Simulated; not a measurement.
# SrHfO3 (001), SrO faces on V(100): work function and capacitance, part 2 of 5

Aim: how a film of SrHfO3 (001), SrO faces changes the work function of V(100), and how thick it looks to a field.

Plane-wave DFT, PBEsol, built-in PAW.

So far, work function, upper face (eV): step 2 (the bare metal) 3.99.

### 3. Film on the metal, relaxed, 17 atoms, units 1

System of this step: 1 unit of SrHfO3 (001), SrO faces on V(100). The cell holds 17 atoms: 10 V, 2 Sr, 4 O and 1 Hf. Its edges and angles: a = 4.080 Å, b = 4.080 Å, c = 30.645 Å, α = 90.0°, β = 90.0°, γ = 90.0°. Regions: metal, 10 atoms (10 V); film, 7 atoms (2 Sr, 4 O and 1 Hf). Vacuum lies along c.

The structure is relaxed first, because levels and dipoles at a surface follow the positions of the outer atoms.

File input.yaml:

```yaml
crystal:
  lattice:
    - [4.08, 0.0, 0.0]
    - [0.0, 4.08, 0.0]
    - [0.0, 0.0, 30.6445762468]
  atoms:
    - { symbol: V, position: [0.0, 0.0, 0.2936898173] }
    - { symbol: V, position: [0.5, 0.5, 0.2936898173] }
    - { symbol: V, position: [0.0, 0.5, 0.3448006256] }
    - { symbol: V, position: [0.5, 0.0, 0.3448006256] }
    - { symbol: V, position: [0.0, 0.0, 0.3959114339] }
    - { symbol: V, position: [0.5, 0.5, 0.3959114339] }
    - { symbol: V, position: [0.0, 0.5, 0.4470222422] }
    - { symbol: V, position: [0.5, 0.0, 0.4470222422] }
    - { symbol: V, position: [0.0, 0.0, 0.4981330505] }
    - { symbol: V, position: [0.5, 0.5, 0.4981330505] }
    - { symbol: Sr, position: [0.5, 0.5, 0.5731707988] }
    - { symbol: O, position: [0.0, 0.0, 0.5731707988] }
    - { symbol: Hf, position: [0.0, 0.0, 0.6397404907] }
    - { symbol: O, position: [0.5, 0.0, 0.6397404907] }
    - { symbol: O, position: [0.0, 0.5, 0.6397404907] }
    - { symbol: Sr, position: [0.5, 0.5, 0.7063101827] }
    - { symbol: O, position: [0.0, 0.0, 0.7063101827] }
kpoints:
  mp_grid: { grid: [8, 8, 1] }
hamiltonian:
  xc: pbesol
scf:
  occupations: { method: fermi_dirac, width: 0.1 }
  convergence: { dr2_threshold: 1.0e-09 }
efield:
  axis: 3
  dipole_correction: true
  ramp_position: 0.97
  ramp_width: 0.06
relax:
  f_tol: 0.01
  max_steps: 90
  constraints: [{ sites: [0, 1, 2, 3] }]
output:
  write_potential: true
  write_density: true
  volumetric_format: npy
```

Launch:

```sh
> dft run input.yaml --threads 4 --pin off --max-ram 12288MiB --backend cpu --events-out ev --progress --plain --runs-dir out
```

Numbers of over 12 decimals in the logs are rounded to 6 here.

Output:

```text
[...]
Crystal: 17 atoms, lattice volume = 510.122 Å³
Basis set: ecut = 420 eV, 9991 PW (Γ), exchange–correlation on 60×60×432 points (8 copies of the dense FFT grid, shifted against one another)
Bands: 120, of which v1, the nominal top of the filled ones, is band 100 counted from 1 (99 counted from 0)
Symmetry: 8 space group operations
[...]
k-points: 15 of 64
[...]
SCF iter   1: F=—  HF=-53684.027507 eV  |F-HF|=—  |Δ(HF+E_count)|=         —  Δρ=4.53e-2  dr2=1.36e2  ethr=1.77e-3  p=0.355 e·Å  D=1.26e-1 V/Å  ΔV_dip=-3.86 eV  dr2_dipole=7.26e1  V_vac-E_F(+/−)=0.64/4.49 eV  ⟨swp⟩=11.1  Hψ=9587  notcnv=0
[...]
SCF iter  15: F=-53682.696461 eV  HF=-53682.696461 eV  |F-HF|=5.09e-10  |Δ(HF+E_count)|=  7.57e-10  Δρ=1.25e-7  dr2=9.38e-11  ethr=1.00e-12  p=0.252 e·Å  D=8.96e-2 V/Å  ΔV_dip=-2.74 eV  dr2_dipole=3.98e-14  V_vac-E_F(+/−)=1.43/4.17 eV  ⟨swp⟩=9.9  Hψ=11803  notcnv=0
SCF 1 converged in 15 iterations: F = -53682.696461 eV  dr2 = 9.38e-11
[...]
relax step   1: F+E_penalty+E_count = -53682.69646075 eV  Δ(F+E_penalty+E_count) = +0.000e0 eV  max|allowed force component| = 5.197e0 eV/Å  Δτ_max = 0.0000 Å  (15 SCF iters, accepted)
[...]
SCF iter   1: F=—  HF=-53684.281167 eV  |F-HF|=—  |Δ(HF+E_count)|=         —  Δρ=1.74e-2  dr2=1.04e1  ethr=3.10e-3  p=0.252 e·Å  D=8.96e-2 V/Å  ΔV_dip=-2.74 eV  dr2_dipole=2.33e0  V_vac-E_F(+/−)=1.38/4.12 eV  ⟨swp⟩=6.1  Hψ=4797  notcnv=0
[...]
SCF iter  14: F=-53684.004842 eV  HF=-53684.004842 eV  |F-HF|=1.67e-10  |Δ(HF+E_count)|=  7.64e-10  Δρ=2.40e-7  dr2=5.18e-10  ethr=1.00e-12  p=0.216 e·Å  D=7.67e-2 V/Å  ΔV_dip=-2.35 eV  dr2_dipole=3.68e-11  V_vac-E_F(+/−)=1.82/4.17 eV  ⟨swp⟩=10.0  Hψ=11691  notcnv=0
SCF 2 converged in 14 iterations: F = -53684.004842 eV  dr2 = 5.18e-10
relax step   2: F+E_penalty+E_count = -53684.00484189 eV  Δ(F+E_penalty+E_count) = -1.308e0 eV  max|allowed force component| = 2.879e0 eV/Å  Δτ_max = 0.1965 Å  (14 SCF iters, accepted)
[...]
SCF iter  15: F=-53684.518496 eV  HF=-53684.518496 eV  |F-HF|=1.08e-9  |Δ(HF+E_count)|=   5.00e-9  Δρ=2.36e-7  dr2=4.60e-10  ethr=1.00e-12  p=0.248 e·Å  D=8.78e-2 V/Å  ΔV_dip=-2.69 eV  dr2_dipole=1.24e-10  V_vac-E_F(+/−)=1.48/4.17 eV  ⟨swp⟩=9.2  Hψ=13202  notcnv=0
SCF 3 converged in 15 iterations: F = -53684.518496 eV  dr2 = 4.60e-10
[...]
relax step   3: F+E_penalty+E_count = -53684.51849604 eV  Δ(F+E_penalty+E_count) = -5.137e-1 eV  max|allowed force component| = 7.203e-1 eV/Å  Δτ_max = 0.1948 Å  (15 SCF iters, accepted)
[...]
relax step   4: F+E_penalty+E_count = -53684.63627628 eV  Δ(F+E_penalty+E_count) = -1.178e-1 eV  max|allowed force component| = 5.506e-1 eV/Å  Δτ_max = 0.1933 Å  (20 SCF iters, accepted)
[...]
relax step   5: F+E_penalty+E_count = -53684.65560877 eV  Δ(F+E_penalty+E_count) = -1.933e-2 eV  max|allowed force component| = 1.371e-1 eV/Å  Δτ_max = 0.1099 Å  (15 SCF iters, accepted)
[...]
relax step   6: F+E_penalty+E_count = -53684.65894258 eV  Δ(F+E_penalty+E_count) = -3.334e-3 eV  max|allowed force component| = 1.092e-1 eV/Å  Δτ_max = 0.0173 Å  (13 SCF iters, accepted)
[...]
relax step   7: F+E_penalty+E_count = -53684.66013327 eV  Δ(F+E_penalty+E_count) = -1.191e-3 eV  max|allowed force component| = 5.393e-2 eV/Å  Δτ_max = 0.0203 Å  (11 SCF iters, accepted)
[...]
relax step   8: F+E_penalty+E_count = -53684.66013586 eV  Δ(F+E_penalty+E_count) = -2.584e-6 eV  max|allowed force component| = 4.202e-2 eV/Å  Δτ_max = 0.0141 Å  (13 SCF iters, accepted)
[...]
relax step   9: F+E_penalty+E_count = -53684.66050579 eV  Δ(F+E_penalty+E_count) = -3.699e-4 eV  max|allowed force component| = 1.068e-2 eV/Å  Δτ_max = 0.0057 Å  (11 SCF iters, accepted)
SCF iter   1: F=—  HF=-53684.659849 eV  |F-HF|=—  |Δ(HF+E_count)|=         —  Δρ=5.94e-5  dr2=5.33e-5  ethr=2.57e-6  p=0.200 e·Å  D=7.11e-2 V/Å  ΔV_dip=-2.18 eV  dr2_dipole=3.96e-6  V_vac-E_F(+/−)=1.98/4.15 eV  ⟨swp⟩=1.0  Hψ=2190  notcnv=0
[...]
SCF iter   8: F=-53684.660512 eV  HF=-53684.660512 eV  |F-HF|=7.93e-10  |Δ(HF+E_count)|=  2.69e-10  Δρ=1.50e-7  dr2=5.28e-10  ethr=1.00e-12  p=0.200 e·Å  D=7.11e-2 V/Å  ΔV_dip=-2.18 eV  dr2_dipole=1.54e-10  V_vac-E_F(+/−)=1.97/4.15 eV  ⟨swp⟩=9.7  Hψ=11340  notcnv=0
SCF 10 converged in 8 iterations: F = -53684.660512 eV  dr2 = 5.28e-10
relax step  10: F+E_penalty+E_count = -53684.66051174 eV  Δ(F+E_penalty+E_count) = -5.954e-6 eV  max|allowed force component| = 2.220e-3 eV/Å  Δτ_max = 0.0007 Å  (8 SCF iters, accepted)
NSCF: frozen V_eff on 15 k-points
the band table was solved once a step of the walk had ended and its energy, with any forces and stress, was formed, with the checks that follow a solve (8140 applications of the Hamiltonian). They found nothing against the state; the energy, forces and stress were not computed again (output.eigenvalues in the input reference)
[...]
SCF converged after 8 iterations
Free energy (F): -53684.660512 eV
[...]
Internal energy: -53684.157861 eV  (E = F + TS)
E sigma→0 (E₀):  -53684.409186 eV
Entropy (-TS):   -0.502651 eV (-29.568 meV/atom)
Fermi energy:    5.593903 eV
Dipole field:    D = 0.071122 V/Å  (p = 0.200500 e·Å, saw-weighted, corrected)
Work function:   Φ+ = 1.9746 eV   Φ− = 4.1543 eV
[...]
--- Forces (eV/Å), atoms counted from 1 ---
  atom   1  V     -0.00000000     0.00000000     0.85264784
  atom   2  V     -0.00000000     0.00000000     1.04731859
  atom   3  V     -0.00000000     0.00000000    -0.95009293
  atom   4  V      0.00000000     0.00000000    -0.95009293
  atom   5  V     -0.00000000     0.00000000     0.00031546
  atom   6  V      0.00000000     0.00000000    -0.00071333
  atom   7  V      0.00000000     0.00000000     0.00023648
  atom   8  V      0.00000000     0.00000000     0.00023648
  atom   9  V     -0.00000000     0.00000000    -0.00101545
  atom  10  V     -0.00000000     0.00000000    -0.00092296
  atom  11  Sr     0.00000000     0.00000000     0.00221960
  atom  12  O     -0.00000000     0.00000000     0.00042171
  atom  13  Hf     0.00000000     0.00000000     0.00146115
  atom  14  O     -0.00000000     0.00000000    -0.00081595
  atom  15  O      0.00000000     0.00000000    -0.00081595
  atom  16  Sr     0.00000000     0.00000000    -0.00198240
  atom  17  O      0.00000000     0.00000000     0.00158229
  max |Σ_I F_I| component: 1.23e-5 eV/Å
--- Band table (eV; the first three rows and the last of 15) ---
  k-point 0: bands = [... 96 lower, 5.5858, 5.5858, 5.6067, 5.7780, 5.7780, 5.9510, 5.9592, 5.9592, ... 16 higher]
  k-point 1: bands = [... 96 lower, 5.4730, 5.5816, 5.6558, 5.7316, 5.8724, 5.8896, 5.9204, 5.9281, ... 16 higher]
  k-point 2: bands = [... 96 lower, 5.2328, 5.3443, 5.4404, 5.6129, 5.6355, 5.8304, 5.8874, 6.0010, ... 16 higher]
  k-point 14: bands = [... 96 lower, 5.2947, 5.5229, 5.5229, 5.6646, 5.7625, 5.8665, 5.8665, 6.2435, ... 16 higher]
--- Relaxed structure (10 steps of the walk, 10 accepted, 0 SCFs on fresh bases) ---
  F+E_penalty+E_count = -53684.66051174 eV   max|allowed force component| = 2.220e-3 eV/Å
  atoms:
    - { symbol: V, position: [0.0, 0.0, 0.2936898173] }
    - { symbol: V, position: [0.5, 0.5, 0.2936898173] }
    - { symbol: V, position: [0.0, 0.5, 0.3448006256] }
    - { symbol: V, position: [0.5, 0.0, 0.3448006256] }
    - { symbol: V, position: [0, 0.0, 0.392740] }
    - { symbol: V, position: [0.5, 0.5, 0.393899] }
    - { symbol: V, position: [0, 0.5, 0.443935] }
    - { symbol: V, position: [0.5, 0.0, 0.443935] }
    - { symbol: V, position: [0, 0.0, 0.499447] }
    - { symbol: V, position: [0.5, 0.5, 0.481196] }
    - { symbol: Sr, position: [0.5, 0.5, 0.571457] }
    - { symbol: O, position: [0, 0.0, 0.561594] }
    - { symbol: Hf, position: [0, 0.0, 0.632461] }
    - { symbol: O, position: [0.5, 0.0, 0.630708] }
    - { symbol: O, position: [0, 0.5, 0.630708] }
    - { symbol: Sr, position: [0.5, 0.5, 0.692419] }
    - { symbol: O, position: [0, 0.0, 0.698011] }
```

Wall time 7.9 min (4 threads of Arm Neoverse V1, shared host); peak memory 1.9 GiB; 31 min of CPU time.

Relaxation path:

```
step  energy less that of the first step (eV)  largest force component (eV/Å)
   1                                   0.0000                          5.1966
   2                                  -1.3084                          2.8793
   3                                  -1.8220                          0.7203
   4                                  -1.9398                          0.5506
   5                                  -1.9591                          0.1371
   6                                  -1.9625                          0.1092
   7                                  -1.9637                          0.0539
   8                                  -1.9637                          0.0420
   9                                  -1.9640                          0.0107
  10                                  -1.9641                          0.0022
```

Forces are held to the 8 operations that the run works with; a distortion that breaks them can't arise in this run.

The atoms that moved most (Å):

```
atom     dx     dy      dz  length
 V10  0.000  0.000  -0.519   0.519
Sr16  0.000  0.000  -0.426   0.426
 O12  0.000  0.000  -0.355   0.355
 O14  0.000  0.000  -0.277   0.277
 O15  0.000  0.000  -0.277   0.277
 O17  0.000  0.000  -0.254   0.254
Hf13  0.000  0.000  -0.223   0.223
  V5  0.000  0.000  -0.097   0.097
```

Numbers from this step:

| Quantity | Value |
| --- | --- |
| energy at zero smearing | -53684.4092 eV |
| work function, upper face | 1.975 eV |
| work function, lower face | 4.154 eV |
| dipole along the normal | 0.2005 e·Å |
| step between the vacuum levels | -2.180 eV |

Running mean over 1.566 and then 4.08 Å of the planar mean; the ramp of the sawtooth is left out. The electron's electrostatic potential energy less the Fermi level by z:

```
z (Å)  electron's electrostatic potential energy less the Fermi level (eV)
    4                                                                 4.14
    5                                                                 4.05
    6                                                                 3.36
    7                                                                0.982
    8                                                                -2.08
    9                                                                -5.13
   10                                                                -7.72
   11                                                                -8.58
   12                                                                -8.76
   13                                                                -8.86
   14                                                                -8.01
   15                                                                -7.22
   16                                                                -7.49
   17                                                                -7.46
   18                                                                -8.53
   19                                                                -9.69
   20                                                                -9.57
   21                                                                -7.72
   22                                                                -4.88
   23                                                                -2.14
   24                                                                0.792
   25                                                                 1.74
   26                                                                 1.91
   27                                                                 1.95
```

The relaxation took 10 steps and lowered the energy by 2.0 eV; the largest force on the free atoms ends at 0.0022 eV/Å.

The work function is now 1.97 eV, -2.02 eV from the bare metal.

### 4. Atoms held, 17 atoms, units 1, field 0.1 V/Å

A sawtooth potential applies the field, turning back in the middle of the vacuum. With the dipole correction the typed value is the field outside the slab. The induced dipole is small, so the SCF threshold is tight.

File input.yaml:

```yaml
crystal:
  lattice:
    - [4.08, 0.0, 0.0]
    - [0.0, 4.08, 0.0]
    - [0.0, 0.0, 30.6445762468]
  atoms:
    - { symbol: V, position: [0.0, 0.0, 0.2936898173] }
    - { symbol: V, position: [0.5, 0.5, 0.2936898173] }
    - { symbol: V, position: [0.0, 0.5, 0.3448006256] }
    - { symbol: V, position: [0.5, 0.0, 0.3448006256] }
    - { symbol: V, position: [0.0, 0.0, 0.3927401098] }
    - { symbol: V, position: [0.5, 0.5, 0.3938988885] }
    - { symbol: V, position: [0.0, 0.5, 0.443934759] }
    - { symbol: V, position: [0.5, 0.0, 0.443934759] }
    - { symbol: V, position: [0.0, 0.0, 0.4994473774] }
    - { symbol: V, position: [0.5, 0.5, 0.4811958212] }
    - { symbol: Sr, position: [0.5, 0.5, 0.5714565898] }
    - { symbol: O, position: [0.0, 0.0, 0.5615935783] }
    - { symbol: Hf, position: [0.0, 0.0, 0.6324605503] }
    - { symbol: O, position: [0.5, 0.0, 0.6307082722] }
    - { symbol: O, position: [0.0, 0.5, 0.6307082722] }
    - { symbol: Sr, position: [0.5, 0.5, 0.692418615] }
    - { symbol: O, position: [0.0, 0.0, 0.6980110009] }
kpoints:
  mp_grid: { grid: [8, 8, 1] }
hamiltonian:
  xc: pbesol
scf:
  occupations: { method: fermi_dirac, width: 0.1 }
  convergence: { dr2_threshold: 1.0e-10 }
efield:
  axis: 3
  dipole_correction: true
  ramp_position: 0.97
  ramp_width: 0.06
  amplitude: 0.1
output:
  write_potential: true
  write_density: true
  volumetric_format: npy
```

Output:

```text
[...]
Crystal: 17 atoms, lattice volume = 510.122 Å³
Basis set: ecut = 420 eV, 9991 PW (Γ)
Bands: 120, of which v1, the nominal top of the filled ones, is band 100 counted from 1 (99 counted from 0)
Symmetry: 8 space group operations
[...]
k-points: 15 of 64
[...]
SCF iter   1: F=—  HF=-53708.500031 eV  |F-HF|=—  |Δ(HF+E_count)|=         —  Δρ=1.12e-1  dr2=3.09e2  ethr=3.10e-3  p=0.144 e·Å  D=5.10e-2 V/Å  ΔV_dip=-1.56 eV  dr2_dipole=5.04e0  V_vac-E_F(+/−)=10.28/9.04 eV  ⟨swp⟩=9.9  Hψ=9457  notcnv=0
[...]
SCF iter  30: F=-53684.689342 eV  HF=-53684.689342 eV  |F-HF|=6.77e-10  |Δ(HF+E_count)|=  1.67e-10  Δρ=6.15e-8  dr2=9.74e-11  ethr=1.00e-12  p=0.370 e·Å  D=1.31e-1 V/Å  ΔV_dip=-4.03 eV  dr2_dipole=6.63e-11  V_vac-E_F(+/−)=2.35/3.57 eV  ⟨swp⟩=22.0  Hψ=10966  notcnv=0
SCF 1 converged in 30 iterations: F = -53684.689342 eV  dr2 = 9.74e-11
[...]
SCF converged after 30 iterations
Free energy (F): -53684.689342 eV
[...]
Internal energy: -53684.188408 eV  (E = F + TS)
E sigma→0 (E₀):  -53684.438875 eV
Entropy (-TS):   -0.500935 eV (-29.467 meV/atom)
Fermi energy:    5.627518 eV
Dipole field:    D = 0.131399 V/Å  (p = 0.370427 e·Å, saw-weighted, corrected)
Work function:   not extracted (applied field tilts the vacuum); planar V_es + V_field profile in the machine report
[...]
--- Band table (eV; the first three rows and the last of 15) ---
  k-point 0: bands = [... 96 lower, 5.6190, 5.6190, 5.6245, 5.8117, 5.8117, 5.9928, 5.9928, 5.9929, ... 16 higher]
  k-point 1: bands = [... 96 lower, 5.4933, 5.6339, 5.6893, 5.7673, 5.9054, 5.9233, 5.9577, 5.9603, ... 16 higher]
  k-point 2: bands = [... 96 lower, 5.2625, 5.3778, 5.4723, 5.6464, 5.6664, 5.8646, 5.9210, 6.0524, ... 16 higher]
  k-point 14: bands = [... 96 lower, 5.3282, 5.5561, 5.5561, 5.6982, 5.7955, 5.8996, 5.8996, 6.2762, ... 16 higher]
```

The job ended after 3 min (4 threads; peak memory 2.1 GiB).

The column dr2 measures how far the density is from self-consistency, as an energy; F and HF (Harris–Foulkes) agree once it is small.

This step gave:

```yaml
energy_at_zero_smearing: -53684.4389 eV
dipole_along_the_normal: 0.3704 e·Å
```

The dipole is 0.370 e·Å.

### 5. Single point, 17 atoms, units 1, field -0.1 V/Å

input.yaml: that of step 4 with these lines changed.

```diff
@@ -35,3 +35,3 @@
   ramp_width: 0.06
-  amplitude: 0.1
+  amplitude: -0.1
 output:
```

Output:

```text
[...]
Crystal: 17 atoms, lattice volume = 510.122 Å³
Basis set: ecut = 420 eV, 9991 PW (Γ)
Bands: 120, of which v1, the nominal top of the filled ones, is band 100 counted from 1 (99 counted from 0)
Symmetry: 8 space group operations
[...]
k-points: 15 of 64
[...]
SCF iter   1: F=—  HF=-53708.549194 eV  |F-HF|=—  |Δ(HF+E_count)|=         —  Δρ=1.12e-1  dr2=3.10e2  ethr=3.10e-3  p=-0.144 e·Å  D=-5.10e-2 V/Å  ΔV_dip=1.56 eV  dr2_dipole=4.60e0  V_vac-E_F(+/−)=9.00/10.26 eV  ⟨swp⟩=9.9  Hψ=9501  notcnv=0
[...]
SCF iter  57: F=-53684.649391 eV  HF=-53684.649391 eV  |F-HF|=8.73e-11  |Δ(HF+E_count)|=  4.07e-10  Δρ=6.02e-8  dr2=3.10e-11  ethr=1.00e-12  p=0.028 e·Å  D=9.77e-3 V/Å  ΔV_dip=-0.30 eV  dr2_dipole=1.10e-12  V_vac-E_F(+/−)=1.56/4.68 eV  ⟨swp⟩=18.9  Hψ=9513  notcnv=0
WARN: efield: at this solve's end the planar-averaged density reaches 1.59e-5 e/Å³ inside the ramp window [0.9374, 0.0626] (bound 1e-5 e/Å³); by the running means of the window's planes the mean density over a ramp is at most 1.35e-5 e/Å³, which is held to the bound (the quickstart, § The vacuum guard, A window that rings); the window's nearer edge stands 7.08 Å from this solve's nearest atom along the axis. Its free energy, forces, stress, dipole, levels and responses can be off, and this figure does not tell by how much. A short vacuum, a low `basis.ecutwfc` or `basis.ecutrho_ratio` and negative occupations (`scf.occupations.method`) can put density there. [rest of the remark cut]
SCF 1 converged in 57 iterations: F = -53684.649391 eV  dr2 = 3.10e-11
[...]
SCF converged after 57 iterations
Free energy (F): -53684.649391 eV
[...]
Internal energy: -53684.145201 eV  (E = F + TS)
E sigma→0 (E₀):  -53684.397296 eV
Entropy (-TS):   -0.504190 eV (-29.658 meV/atom)
Fermi energy:    5.553730 eV
Dipole field:    D = 0.009770 V/Å  (p = 0.027542 e·Å, saw-weighted, corrected)
Work function:   not extracted (applied field tilts the vacuum); planar V_es + V_field profile in the machine report
[...]
Vacuum region:   at the solve's end the planar-averaged density reaches 1.59e-5 e/Å³ inside the ramp window [0.9374, 0.0626] (bound 1e-5 e/Å³); by the running means of the window's planes the mean density over a ramp is at most 1.35e-5 e/Å³, which is held to the bound (the quickstart, § The vacuum guard, A window that rings)
[...]
--- Band table (eV; the first three rows and the last of 15) ---
  k-point 0: bands = [... 96 lower, 5.5460, 5.5460, 5.5804, 5.7378, 5.7378, 5.9025, 5.9191, 5.9191, ... 16 higher]
  k-point 1: bands = [... 96 lower, 5.4454, 5.5245, 5.6158, 5.6898, 5.8329, 5.8493, 5.8773, 5.8886, ... 16 higher]
  k-point 2: bands = [... 96 lower, 5.1964, 5.3042, 5.4018, 5.5728, 5.5980, 5.7897, 5.8470, 5.9434, ... 16 higher]
  k-point 14: bands = [... 96 lower, 5.2545, 5.4831, 5.4831, 5.6244, 5.7228, 5.8267, 5.8267, 6.2042, ... 16 higher]
```

The job ended after 5 min (4 threads; peak memory 2.1 GiB).

Numbers from this step:

```yaml
energy_at_zero_smearing: -53684.3973 eV
dipole_along_the_normal: 0.02754 e·Å
```

The dipole is 0.0275 e·Å.

[end of part 2 of 5]

[Logs are printed without paths, hosts, clocks, repeated set-up lines and the standing remarks that a program may print on its own settings, such as how far it seeks lower states.]

[Hosts, paths, dates, database ids (printed as entryN), source tags and the programs' standing remarks are cut or masked in the printed files.]

[Maps of the electrostatic potential energy from the program leave out the sawtooth potential of an applied field or a dipole correction, so their vacuum need not be flat; planar profiles and work functions include it.]
